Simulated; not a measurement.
# Converging the field response of a KCaF3 (001), KF faces film

Which settings does the induced dipole of a KCaF3 (001), KF faces film need, and which can be cut?

Calculated with an electronic-structure code; plane-wave DFT, PBE, built-in PAW, in the first sound run; inputs show where later runs differ.

## 1. The starting structure

The cell holds 12 atoms: 3 K, 7 F and 2 Ca. Cell: a = 4.380 Å, b = 4.380 Å, c = 26.760 Å, α = 90.0°, β = 90.0°, γ = 90.0°. It derives from KCaF3 (perovskite KCaF3). Vacuum lies along c.

## 2. Run, setting first choice

The first choice: the default cutoff of 420 eV, a 6×6×1 mesh, 18 Å of vacuum, 0.1 V/Å and a tight threshold. Each later run changes one input against this one; other functionals and files bring their own cutoffs.

The input, input.yaml:

```yaml
crystal:
  lattice:
    - [4.38, 0.0, 0.0]
    - [0.0, 4.38, 0.0]
    - [0.0, 0.0, 26.76]
  atoms:
    - { symbol: K, position: [0.0, 0.0, 0.33632287] }
    - { symbol: F, position: [0.5, 0.5, 0.33632287] }
    - { symbol: Ca, position: [0.5, 0.5, 0.418161435] }
    - { symbol: F, position: [0.0, 0.5, 0.418161435] }
    - { symbol: F, position: [0.5, 0.0, 0.418161435] }
    - { symbol: K, position: [0.0, 0.0, 0.5] }
    - { symbol: F, position: [0.5, 0.5, 0.5] }
    - { symbol: Ca, position: [0.5, 0.5, 0.581838565] }
    - { symbol: F, position: [0.0, 0.5, 0.581838565] }
    - { symbol: F, position: [0.5, 0.0, 0.581838565] }
    - { symbol: K, position: [0.0, 0.0, 0.66367713] }
    - { symbol: F, position: [0.5, 0.5, 0.66367713] }
kpoints:
  mp_grid: { grid: [6, 6, 1] }
hamiltonian:
  xc: pbe
scf:
  occupations: { method: fixed }
  convergence: { dr2_threshold: 1.0e-10 }
efield:
  axis: 3
  dipole_correction: true
  ramp_position: 0.97
  ramp_width: 0.06
  amplitude: 0.1
output:
  write_potential: true
  write_density: true
  volumetric_format: npy
```

Started as:

```bash
$ dft run input.yaml --threads 4 --pin off --max-ram 6144MiB --backend cpu --events-out ev --progress --plain --runs-dir out
```

Numbers of over 12 decimals in the logs are rounded to 6 here.

Output:

```text
Engine: dft, x86_64-unknown-linux-gnu
Pseudopotentials: kind: paw
Pseudopotential: K, paw, valence charge 9, recommended cutoff 420 eV (normal), K.paw
Pseudopotential: F, paw, valence charge 7, recommended cutoff 420 eV (normal), F.paw
Pseudopotential: Ca, paw, valence charge 10, recommended cutoff 420 eV (normal), Ca.paw
Functional definition: PBE
  parameter kappa = 0.804
  parameter beta = 0.066725
  exchange = pbe_x(kappa = kappa, mu = beta*pi^2/3)
  correlation = pbe_c(beta = beta)
Crystal: 12 atoms, lattice volume = 513.375 Å³
Basis set: ecut = 420 eV, 10097 PW (Γ)
Bands: 60, of which v1, the nominal top of the filled ones, is band 48 counted from 1 (47 counted from 0)
Symmetry: 8 space group operations
k-points: 10 of 36
Non-local potential: K, projectors of the file, l = 0: 3, l = 1: 2, l = 2: 2
Non-local potential: F, projectors of the file, l = 0: 2, l = 1: 2, l = 2: 1
Non-local potential: Ca, projectors of the file, l = 0: 3, l = 1: 2, l = 2: 2
PAW form: soft (Blöchl's): semilocal exchange-correlation on the pseudo side does not see the compensation charge
PAW one-centre angular grid: K, 110 points (default); XC on 64 Gauss nodes
PAW one-centre angular grid: F, 110 points (default); XC on 64 Gauss nodes
PAW one-centre angular grid: Ca, 110 points (default); XC on 64 Gauss nodes
Initial density: superposition of atomic densities (neutral atoms: chi_scale 0, normalization atom, screened)
Initial wavefunctions: pseudopotential atomic-orbital guess
Functional: x = pbe(κ = 0.804, μ = 0.219515), c = pbe(β = 0.066725)
SCF iter   1: F=—  HF=-13933.524687 eV  |F-HF|=—  |Δ(HF+E_count)|=         —  Δρ=6.45e-2  dr2=2.40e1  ethr=3.10e-3  p=0.126 e·Å  D=4.43e-2 V/Å  ΔV_dip=-1.18 eV  dr2_dipole=2.60e-3  V_vac-E_F(+/−)=14.00/12.73 eV  ⟨swp⟩=6.6  Hψ=2275  notcnv=0  defer=96
efield: sawtooth ramp at fractional position 0.9700 (set: `efield.ramp_position`, or a place that a band, a saddle search or an elastic batch's reference lends), width 0.0600; the density the first Hamiltonian is built on has a dipole p = 0.126 e·Å; the dipole correction subtracts the counter field D = 4.43e-2 V/Å, which shifts the + side's vacuum level by -1.18 eV against the − side's; the planar-averaged density in the ramp window peaks in size at 9.2e-7 e/Å³
preconditioner: auto → Resta (q_TF=auto, 2.063 Å⁻¹)  ε∞=1.6  [insulator: Δε(μ)=8.489 eV  Ē_g=19.724 eV  n_scr=80 (ndim 8)  ℏωp=15.7 eV  f_vac=0.542  ε∞_Penn≈1.6  vacuum switching on, ρ_ref=2.8e-2 e/Å³]
SCF iter   2: F=—  HF=-13926.139311 eV  |F-HF|=—  |Δ(HF+E_count)|=    7.39e0  Δρ=3.74e-2  dr2=3.36e0  ethr=3.10e-3  p=0.081 e·Å  D=2.85e-2 V/Å  ΔV_dip=-0.76 eV  dr2_dipole=1.06e-4  V_vac-E_F(+/−)=8.09/6.41 eV  ⟨swp⟩=5.0  Hψ=1481  notcnv=0  defer=94  κ⁻¹=1.0e0(r=1)
SCF iter   3: F=—  HF=-13925.256362 eV  |F-HF|=—  |Δ(HF+E_count)|=   8.83e-1  Δρ=8.73e-3  dr2=6.14e-1  ethr=3.10e-3  p=0.074 e·Å  D=2.59e-2 V/Å  ΔV_dip=-0.69 eV  dr2_dipole=8.30e-5  V_vac-E_F(+/−)=8.06/6.31 eV  ⟨swp⟩=2.7  Hψ=1146  notcnv=0  defer=87  κ⁻¹=1.8e-2(r=2)
SCF iter   4: F=—  HF=-13925.082085 eV  |F-HF|=—  |Δ(HF+E_count)|=   1.74e-1  Δρ=3.36e-3  dr2=3.49e-2  ethr=6.39e-4  p=0.058 e·Å  D=2.06e-2 V/Å  ΔV_dip=-0.55 eV  dr2_dipole=1.34e-5  V_vac-E_F(+/−)=6.48/4.59 eV  ⟨swp⟩=2.9  Hψ=973  notcnv=0  defer=94  κ⁻¹=1.9e-3(r=3)
SCF iter   5: F=—  HF=-13925.077693 eV  |F-HF|=—  |Δ(HF+E_count)|=   4.39e-3  Δρ=1.16e-3  dr2=3.90e-3  ethr=3.64e-5  p=0.061 e·Å  D=2.15e-2 V/Å  ΔV_dip=-0.58 eV  dr2_dipole=1.05e-6  V_vac-E_F(+/−)=6.62/4.75 eV  ⟨swp⟩=2.8  Hψ=987  notcnv=0  defer=98  κ⁻¹=4.7e-4(r=4)
SCF iter   6: F=—  HF=-13925.078398 eV  |F-HF|=—  |Δ(HF+E_count)|=   7.05e-4  Δρ=4.11e-4  dr2=4.97e-4  ethr=4.06e-6  p=0.062 e·Å  D=2.20e-2 V/Å  ΔV_dip=-0.59 eV  dr2_dipole=3.40e-8  V_vac-E_F(+/−)=6.63/4.77 eV  ⟨swp⟩=2.6  Hψ=781  notcnv=0  defer=100  κ⁻¹=1.5e-5(r=5)
SCF iter   7: F=—  HF=-13925.078597 eV  |F-HF|=—  |Δ(HF+E_count)|=   1.98e-4  Δρ=1.32e-4  dr2=8.14e-5  ethr=5.17e-7  p=0.062 e·Å  D=2.19e-2 V/Å  ΔV_dip=-0.59 eV  dr2_dipole=1.30e-8  V_vac-E_F(+/−)=6.60/4.74 eV  ⟨swp⟩=2.3  Hψ=969  notcnv=0  defer=99  κ⁻¹=4.2e-7(r=6)
SCF iter   8: F=—  HF=-13925.078587 eV  |F-HF|=—  |Δ(HF+E_count)|=   9.72e-6  Δρ=3.91e-5  dr2=7.16e-6  ethr=8.48e-8  p=0.062 e·Å  D=2.20e-2 V/Å  ΔV_dip=-0.59 eV  dr2_dipole=3.15e-9  V_vac-E_F(+/−)=6.62/4.76 eV  ⟨swp⟩=2.6  Hψ=967  notcnv=0  defer=99  κ⁻¹=6.4e-8(r=7)
SCF iter   9: F=—  HF=-13925.078468 eV  |F-HF|=—  |Δ(HF+E_count)|=   1.19e-4  Δρ=1.02e-5  dr2=4.15e-7  ethr=7.46e-9  p=0.062 e·Å  D=2.20e-2 V/Å  ΔV_dip=-0.59 eV  dr2_dipole=6.12e-11  V_vac-E_F(+/−)=6.62/4.76 eV  ⟨swp⟩=2.0  Hψ=964  notcnv=0  defer=89  κ⁻¹=5.2e-9(r=8)
SCF iter  10: F=—  HF=-13925.078468 eV  |F-HF|=—  |Δ(HF+E_count)|=   1.30e-8  Δρ=2.38e-6  dr2=1.91e-8  ethr=4.32e-10  p=0.062 e·Å  D=2.20e-2 V/Å  ΔV_dip=-0.59 eV  dr2_dipole=1.79e-13  V_vac-E_F(+/−)=6.62/4.76 eV  ⟨swp⟩=2.0  Hψ=920  notcnv=0  defer=89  κ⁻¹=1.6e-8(r=8)
SCF iter  11: F=—  HF=-13925.078468 eV  |F-HF|=—  |Δ(HF+E_count)|=   6.10e-9  Δρ=5.93e-7  dr2=8.24e-10  ethr=1.98e-11  p=0.062 e·Å  D=2.20e-2 V/Å  ΔV_dip=-0.59 eV  dr2_dipole=2.17e-13  V_vac-E_F(+/−)=6.62/4.76 eV  ⟨swp⟩=2.0  Hψ=918  notcnv=0  defer=89  κ⁻¹=2.8e-9(r=8)
SCF iter  12: F=-13925.078468 eV  HF=-13925.078468 eV  |F-HF|=3.64e-11  |Δ(HF+E_count)|=   1.13e-9  Δρ=1.63e-7  dr2=6.36e-11  ethr=1.00e-12  p=0.062 e·Å  D=2.20e-2 V/Å  ΔV_dip=-0.59 eV  dr2_dipole=1.15e-14  V_vac-E_F(+/−)=6.62/4.76 eV  ⟨swp⟩=26.6  Hψ=3557  notcnv=0
SCF 1 converged in 12 iterations: F = -13925.078468 eV  dr2 = 6.36e-11
  greatest PAW one-centre occupation: 0.996 electrons in one spin orbital (limit 2), on the Ca atom at site 2 (counted from 0), in its partial waves of l = 0
WARN: The output density's exchange-correlation potential varies sharply where the density is thin. Do not read a vacuum level from v_tot or v_xc, or from such a field of the output density. On a cell that repeats whose density bears no net charge and no dipole along the vacuum's axis use v_es (v_loc + v_h of the components); under efield.dipole_correction with no amplitude use v_es + v_field, which holds any externa [...]
SCF converged after 12 iterations
Stability not checked: this state was not tested for a lower state beside it, because the mixer in use, unlike msr1, does not test its closes by its own steps (another_mixer; see scf.mixing.algorithm and scf.lower_state_search)
Free energy (F): -13925.078468 eV
Harris-Foulkes:  -13925.078468 eV  (|F-HF|=3.64e-11)
Internal energy: -13925.078468 eV  (E = F + TS)
E sigma→0 (E₀):  -13925.078468 eV
Fermi energy:    -2.628006 eV
Dipole field:    D = 0.021965 V/Å  (p = 0.062316 e·Å, saw-weighted, corrected)
Work function:   not extracted (applied field tilts the vacuum); planar V_es + V_field profile in the machine report
Levels:          The Fermi level and band energies are counted from a zero that moves with the ramp; work functions are not
--- Per-component energies (eV) ---
  E_band       = -1254.894598
  E_kinetic    = 2773.031775
  E_local      = -80519.072741  (includes V_loc(G=0)·N_el)
  E_nonlocal   = 678.443436
  E_hartree    = 39026.327831
  E_xc         = -1246.069294
  E_vxc        = -1562.468787  (∫ρ·V_xc dr)
  E_paw        = -5465.580474  (= ΣΔE_a)
  E_vpaw       = -677.494240  (= ΣTr[D̂ρ^β])
  E_aug_tail   = 0.014434  (compensation charges beyond the density's cutoff)
  E_efield     = -0.005547  (sawtooth field / dipole correction)
  E_vefield    = -0.004863  (∫n·V_field dr)
  E_ewald      = 30827.832113
  E_smearing   = -0.000000  (= −TS)
  E_closure    = -0.000000  (closes the sum)
  Σ components = -13925.078468   (vs F -13925.078468, Δ=0.00e0)
--- Band table (eV; the first three rows and the last of 10) ---
  k-point 0: bands = [... 44 lower, -3.0449, -2.7095, -2.6655, -2.6655, 1.8970, 2.6414, 2.8507, 3.8743, ... 8 higher]
  k-point 1: bands = [... 44 lower, -3.0552, -2.7407, -2.6819, -2.6570, 2.1283, 2.8870, 3.0826, 4.1511, ... 8 higher]
  k-point 2: bands = [... 44 lower, -3.0188, -2.7407, -2.7142, -2.6621, 2.7825, 3.5584, 3.7512, 4.8591, ... 8 higher]
  k-point 9: bands = [... 44 lower, -2.8705, -2.7359, -2.6280, -2.6280, 5.2325, 5.3067, 5.3067, 5.8230, ... 8 higher]
```

Wall time 7.8 s (4 threads of Intel Xeon 6975P-C (Granite Rapids), shared host); peak memory 1 GiB.

The column dr2 measures how far the density is from self-consistency, as an energy; F and HF (Harris–Foulkes) agree once it is small.

Numbers from this step:

* gap on the k-mesh: 4.525 eV
* dipole along the normal: 0.06232 e·Å
* equivalent conductor thickness p/(ε₀AE): 5.878 Å

Running mean over 4.38 Å of the planar mean, with the applied field; the ramp of the sawtooth is left out. Electron's electrostatic potential energy less the highest filled level against z:

```tsv
z (Å)	electron's electrostatic potential energy less the highest filled level (eV)
4	5.08
5	5.17
6	5.18
7	3.93
8	3.28
9	1.97
10	0.661
11	0.709
12	0.782
13	0.837
14	0.884
15	0.922
16	0.939
17	1.06
18	3.02
19	3.91
20	5.11
21	6.15
22	6.29
23	6.39
```

The dipole corresponds to a conductor 5.878 Å thick.

## 3. Run, box 26.8 Å

input.yaml, as its differences from that of step 2:

```diff
@@ -31,2 +31,4 @@
   amplitude: 0.1
+basis:
+  ecutwfc: "250 eV"
 output:
```

Output:

```text
Warning: basis.ecutwfc = 250 eV is below the records' recommended 420 eV, and the density's cutoff is lower with it unless basis.ecutrho_ratio is high enough to keep the records' density cutoff: compare with a run at a higher cutoff
[...]
k-point 0: bands = [... 44 lower, -3.1066, -2.7738, -2.7416, -2.7416, 1.7872, 2.5538, 2.5830, 3.6795, ... 8 higher]
  k-point 1: bands = [... 44 lower, -3.1216, -2.8253, -2.7761, -2.7218, 2.0163, 2.7837, 2.8312, 3.9339, ... 8 higher]
  k-point 2: bands = [... 44 lower, -3.0692, -2.8304, -2.8081, -2.7196, 2.6706, 3.4445, 3.5115, 4.6287, ... 8 higher]
  k-point 9: bands = [... 44 lower, -2.8816, -2.8353, -2.6554, -2.6554, 5.1914, 5.2579, 5.2579, 5.7609, ... 8 higher]
[key lines of the parts left out:]
SCF converged after 12 iterations
Free energy (F): -13903.847216 eV
Fermi energy:    -2.655388 eV
Dipole field:    D = 0.021770 V/Å  (p = 0.061762 e·Å, saw-weighted, corrected)
```

Run time: 3.5 s. Hardware: 4 threads; peak memory 0.63 GiB.

The dipole corresponds to a conductor 5.826 Å thick, -0.89 % from the first choice, at 0.43 times its CPU time.

## 4. Run, box 26.8 Å (run 2)

input.yaml, as its differences from that of step 3:

```diff
@@ -32,3 +32,3 @@
 basis:
-  ecutwfc: "250 eV"
+  ecutwfc: "330 eV"
 output:
```

Output:

```text
[...]
Crystal: 12 atoms, lattice volume = 513.375 Å³
Basis set: ecut = 330 eV, 7055 PW (Γ)
Bands: 60, of which v1, the nominal top of the filled ones, is band 48 counted from 1 (47 counted from 0)
Symmetry: 8 space group operations
k-points: 10 of 36
[...]
k-point 0: bands = [... 44 lower, -3.0628, -2.7221, -2.6805, -2.6805, 1.8751, 2.6287, 2.7577, 3.8279, ... 8 higher]
  k-point 1: bands = [... 44 lower, -3.0690, -2.7535, -2.6971, -2.6702, 2.1055, 2.8730, 2.9899, 4.0955, ... 8 higher]
  k-point 2: bands = [... 44 lower, -3.0341, -2.7535, -2.7294, -2.6755, 2.7594, 3.5427, 3.6590, 4.7975, ... 8 higher]
  k-point 9: bands = [... 44 lower, -2.8868, -2.7480, -2.6355, -2.6355, 5.2218, 5.2959, 5.2959, 5.8115, ... 8 higher]
[key lines of the parts left out:]
SCF converged after 12 iterations
Free energy (F): -13923.436998 eV
Fermi energy:    -2.635535 eV
Dipole field:    D = 0.021938 V/Å  (p = 0.062240 e·Å, saw-weighted, corrected)
```

It took 5.3 s on 4 threads; peak memory 0.79 GiB.

The dipole corresponds to a conductor 5.871 Å thick, -0.12 % from the first choice, at 0.66 times its CPU time.

## 5. Single point, box 26.8 Å

input.yaml, as its differences from that of step 4:

```diff
@@ -32,3 +32,3 @@
 basis:
-  ecutwfc: "330 eV"
+  ecutwfc: "600 eV"
 output:
```

Output:

```text
[...]
Crystal: 12 atoms, lattice volume = 513.375 Å³
Basis set: ecut = 600 eV, 17171 PW (Γ)
Bands: 60, of which v1, the nominal top of the filled ones, is band 48 counted from 1 (47 counted from 0)
Symmetry: 8 space group operations
k-points: 10 of 36
[...]
k-point 0: bands = [... 44 lower, -3.0448, -2.7086, -2.6648, -2.6648, 1.8987, 2.6422, 2.8689, 3.8810, ... 8 higher]
  k-point 1: bands = [... 44 lower, -3.0544, -2.7398, -2.6813, -2.6562, 2.1300, 2.8878, 3.1009, 4.1594, ... 8 higher]
  k-point 2: bands = [... 44 lower, -3.0185, -2.7398, -2.7136, -2.6615, 2.7843, 3.5595, 3.7698, 4.8688, ... 8 higher]
  k-point 9: bands = [... 44 lower, -2.8706, -2.7347, -2.6273, -2.6273, 5.2325, 5.3081, 5.3081, 5.8239, ... 8 higher]
[key lines of the parts left out:]
SCF converged after 12 iterations
Free energy (F): -13925.116029 eV
Fermi energy:    -2.627312 eV
Dipole field:    D = 0.021968 V/Å  (p = 0.062325 e·Å, saw-weighted, corrected)
```

It took 14 s on 4 threads; peak memory 1.6 GiB.

The dipole corresponds to a conductor 5.879 Å thick, +0.01 % from the first choice, at 1.7 times its CPU time.

## 6. Run, box 26.8 Å (run 3)

input.yaml, as its differences from that of step 5:

```diff
@@ -19,3 +19,3 @@
 kpoints:
-  mp_grid: { grid: [6, 6, 1] }
+  mp_grid: { grid: [1, 1, 1] }
 hamiltonian:
@@ -31,4 +31,2 @@
   amplitude: 0.1
-basis:
-  ecutwfc: "600 eV"
 output:
```

Output:

```text
[...]
Crystal: 12 atoms, lattice volume = 513.375 Å³
Basis set: ecut = 420 eV, 10097 PW (Γ)
Bands: 60, of which v1, the nominal top of the filled ones, is band 48 counted from 1 (47 counted from 0)
Symmetry: 8 space group operations
k-points: 1
[...]
Internal energy: -13919.229652 eV  (E = F + TS)
E sigma→0 (E₀):  -13919.229652 eV
Fermi energy:    -2.397169 eV
Dipole field:    D = 0.023950 V/Å  (p = 0.067948 e·Å, saw-weighted, corrected)
Work function:   not extracted (applied field tilts the vacuum); planar V_es + V_field profile in the machine report
[...]
--- Band table (eV) ---
  k-point 0: bands = [... 44 lower, -2.6221, -2.5204, -2.3972, -2.3972, 1.8843, 2.5988, 2.8851, 3.9017, ... 8 higher]
[key lines of the parts left out:]
SCF converged after 12 iterations
Free energy (F): -13919.229652 eV
```

Wall time 1.4 s (4 threads); peak memory 0.45 GiB.

The dipole corresponds to a conductor 6.409 Å thick, +9.04 % from the first choice, at 0.14 times its CPU time.

## 7. Single point, box 26.8 Å (run 2)

input.yaml, as its differences from that of step 6:

```diff
@@ -19,3 +19,3 @@
 kpoints:
-  mp_grid: { grid: [1, 1, 1] }
+  mp_grid: { grid: [2, 2, 1] }
 hamiltonian:
```

Output:

```text
[...]
Crystal: 12 atoms, lattice volume = 513.375 Å³
Basis set: ecut = 420 eV, 10097 PW (Γ)
Bands: 60, of which v1, the nominal top of the filled ones, is band 48 counted from 1 (47 counted from 0)
Symmetry: 8 space group operations
k-points: 3 of 4
[...]
--- Band table (eV) ---
  k-point 0: bands = [... 44 lower, -3.0330, -2.7074, -2.6609, -2.6609, 1.8977, 2.6416, 2.8515, 3.8755, ... 8 higher]
  k-point 1: bands = [... 44 lower, -3.0052, -2.7251, -2.7115, -2.6782, 3.6651, 3.9566, 4.4027, 4.7501, ... 8 higher]
  k-point 2: bands = [... 44 lower, -2.8525, -2.7347, -2.6222, -2.6222, 5.2336, 5.3076, 5.3076, 5.8236, ... 8 higher]
[key lines of the parts left out:]
SCF converged after 12 iterations
Free energy (F): -13924.981271 eV
Fermi energy:    -2.622182 eV
Dipole field:    D = 0.022012 V/Å  (p = 0.062451 e·Å, saw-weighted, corrected)
```

It took 2.1 s on 4 threads; peak memory 0.72 GiB; 6.9 s of CPU time.

The dipole corresponds to a conductor 5.890 Å thick, +0.22 % from the first choice, at 0.24 times its CPU time.

## 8. Single point, box 26.8 Å (run 3)

input.yaml, as its differences from that of step 7:

```diff
@@ -19,3 +19,3 @@
 kpoints:
-  mp_grid: { grid: [2, 2, 1] }
+  mp_grid: { grid: [3, 3, 1] }
 hamiltonian:
```

Output:

```text
[...]
Crystal: 12 atoms, lattice volume = 513.375 Å³
Basis set: ecut = 420 eV, 10097 PW (Γ)
Bands: 60, of which v1, the nominal top of the filled ones, is band 48 counted from 1 (47 counted from 0)
Symmetry: 8 space group operations
k-points: 3 of 9
[...]
--- Band table (eV) ---
  k-point 0: bands = [... 44 lower, -3.0441, -2.7095, -2.6652, -2.6652, 1.8970, 2.6414, 2.8506, 3.8743, ... 8 higher]
  k-point 1: bands = [... 44 lower, -3.0184, -2.7405, -2.7140, -2.6618, 2.7825, 3.5584, 3.7511, 4.8591, ... 8 higher]
  k-point 2: bands = [... 44 lower, -2.9895, -2.7679, -2.6593, -2.6365, 3.5919, 4.3578, 4.6072, 5.5796, ... 8 higher]
[key lines of the parts left out:]
SCF converged after 12 iterations
Free energy (F): -13925.073623 eV
Fermi energy:    -2.636518 eV
Dipole field:    D = 0.021966 V/Å  (p = 0.062318 e·Å, saw-weighted, corrected)
```

Run time: 3.1 s. Hardware: 4 threads; peak memory 0.71 GiB; 11 s of CPU time.

The dipole corresponds to a conductor 5.878 Å thick, +0.00 % from the first choice, at 0.37 times its CPU time.

## 9. Run, box 26.8 Å (run 4)

input.yaml, as its differences from that of step 8:

```diff
@@ -19,3 +19,3 @@
 kpoints:
-  mp_grid: { grid: [3, 3, 1] }
+  mp_grid: { grid: [12, 12, 1] }
 hamiltonian:
```

Output:

```text
[...]
Crystal: 12 atoms, lattice volume = 513.375 Å³
Basis set: ecut = 420 eV, 10097 PW (Γ)
Bands: 60, of which v1, the nominal top of the filled ones, is band 48 counted from 1 (47 counted from 0)
Symmetry: 8 space group operations
k-points: 28 of 144
[...]
k-point 0: bands = [... 44 lower, -3.0449, -2.7095, -2.6655, -2.6655, 1.8970, 2.6414, 2.8506, 3.8742, ... 8 higher]
  k-point 1: bands = [... 44 lower, -3.0505, -2.7206, -2.6699, -2.6633, 1.9557, 2.7042, 2.9091, 3.9457, ... 8 higher]
  k-point 2: bands = [... 44 lower, -3.0552, -2.7407, -2.6819, -2.6570, 2.1282, 2.8870, 3.0825, 4.1510, ... 8 higher]
  k-point 27: bands = [... 44 lower, -2.8705, -2.7359, -2.6280, -2.6280, 5.2325, 5.3067, 5.3067, 5.8230, ... 8 higher]
[key lines of the parts left out:]
SCF converged after 12 iterations
Free energy (F): -13925.078463 eV
Fermi energy:    -2.628010 eV
Dipole field:    D = 0.021965 V/Å  (p = 0.062317 e·Å, saw-weighted, corrected)
```

Wall time 21 s (4 threads); peak memory 1.4 GiB; 81 s of CPU time.

The dipole corresponds to a conductor 5.878 Å thick, +0.00 % from the first choice, at 2.8 times its CPU time.

(Part 1 of 3 ends here.)

[Logs are printed without paths, hosts, clocks, repeated set-up lines and the standing remarks that a program may print on its own settings, such as how far it seeks lower states.]

[Hosts, paths, dates, database ids (printed as entryN), source tags and the programs' standing remarks are cut or masked in the printed files.]

[Maps of the electrostatic potential energy from the program leave out the sawtooth potential of an applied field or a dipole correction, so their vacuum need not be flat; planar profiles and work functions include it.]
